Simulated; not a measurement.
Computed results, one entry a study.

```cif
data_srcl2
_symmetry_space_group_name_H-M 'P 1'
_symmetry_Int_Tables_number 1
_cell_length_a 4.4088
_cell_length_b 4.4088
_cell_length_c 36.3026
_cell_angle_alpha 90.000
_cell_angle_beta 90.000
_cell_angle_gamma 120.000
_cell_volume 611.10
loop_
_atom_site_label
_atom_site_type_symbol
_atom_site_fract_x
_atom_site_fract_y
_atom_site_fract_z
_atom_site_occupancy
Cl1 Cl 0.66667 0.33333 0.46140 1
Sr2 Sr 0.00000 0.00000 0.50000 1
Cl3 Cl 0.33333 0.66667 0.53860 1
_calc_subject 'The 1T-SrCl2 monolayer under a gate'
_calc_method 'plane-wave DFT, r2SCAN-D4, built-in PAW (and 1 further level or step)'
_calc_program 'unnamed code'
_calc_settings_of_one_run 'cutoff 500 eV, 30×30×1 k-mesh, smearing width 0.05 eV, 1 layers, stack 1T-SrCl2 monolayer, gates one, above, added electrons 0, PAW set soft 2, distance from the layer to a gate 4.5 Å'
_calc_cost '12 runs, 19 min in all on 4 threads of Arm Neoverse V1, shared host (the runs of this entry)'
_calc_notes 'The program’s warnings: xc potential rough in thin density. Spin-orbit coupling is left out.'
_calc_gap_with_uncharged_gates '6.68 eV'
_calc_gate_voltage_at_6x1e13_holes_per_cm2 '-7.57 V'
_calc_fermi_level_shift_at_6x1e13_holes_per_cm2 '-3.41 eV'
_calc_gate_voltage_at_6x1e13_electrons_per_cm2 '+7.12 V'
_calc_fermi_level_shift_at_6x1e13_electrons_per_cm2 '+3.22 eV'
_calc_total_capacitance_near_4x1e13_holes_per_cm2 '2.23 µF/cm²'
_calc_mean_quantum_capacitance_near_4x1e13_holes_per_cm2 '66 µF/cm²'
```

[Logs are printed without paths, hosts, clocks, repeated set-up lines and the standing remarks that a program may print on its own settings, such as how far it seeks lower states.]

[Hosts, paths, dates, database ids (printed as entryN), source tags and the programs' standing remarks are cut or masked in the printed files.]

[Maps of the electrostatic potential energy from the program leave out the sawtooth potential of an applied field or a dipole correction, so their vacuum need not be flat; planar profiles and work functions include it.]
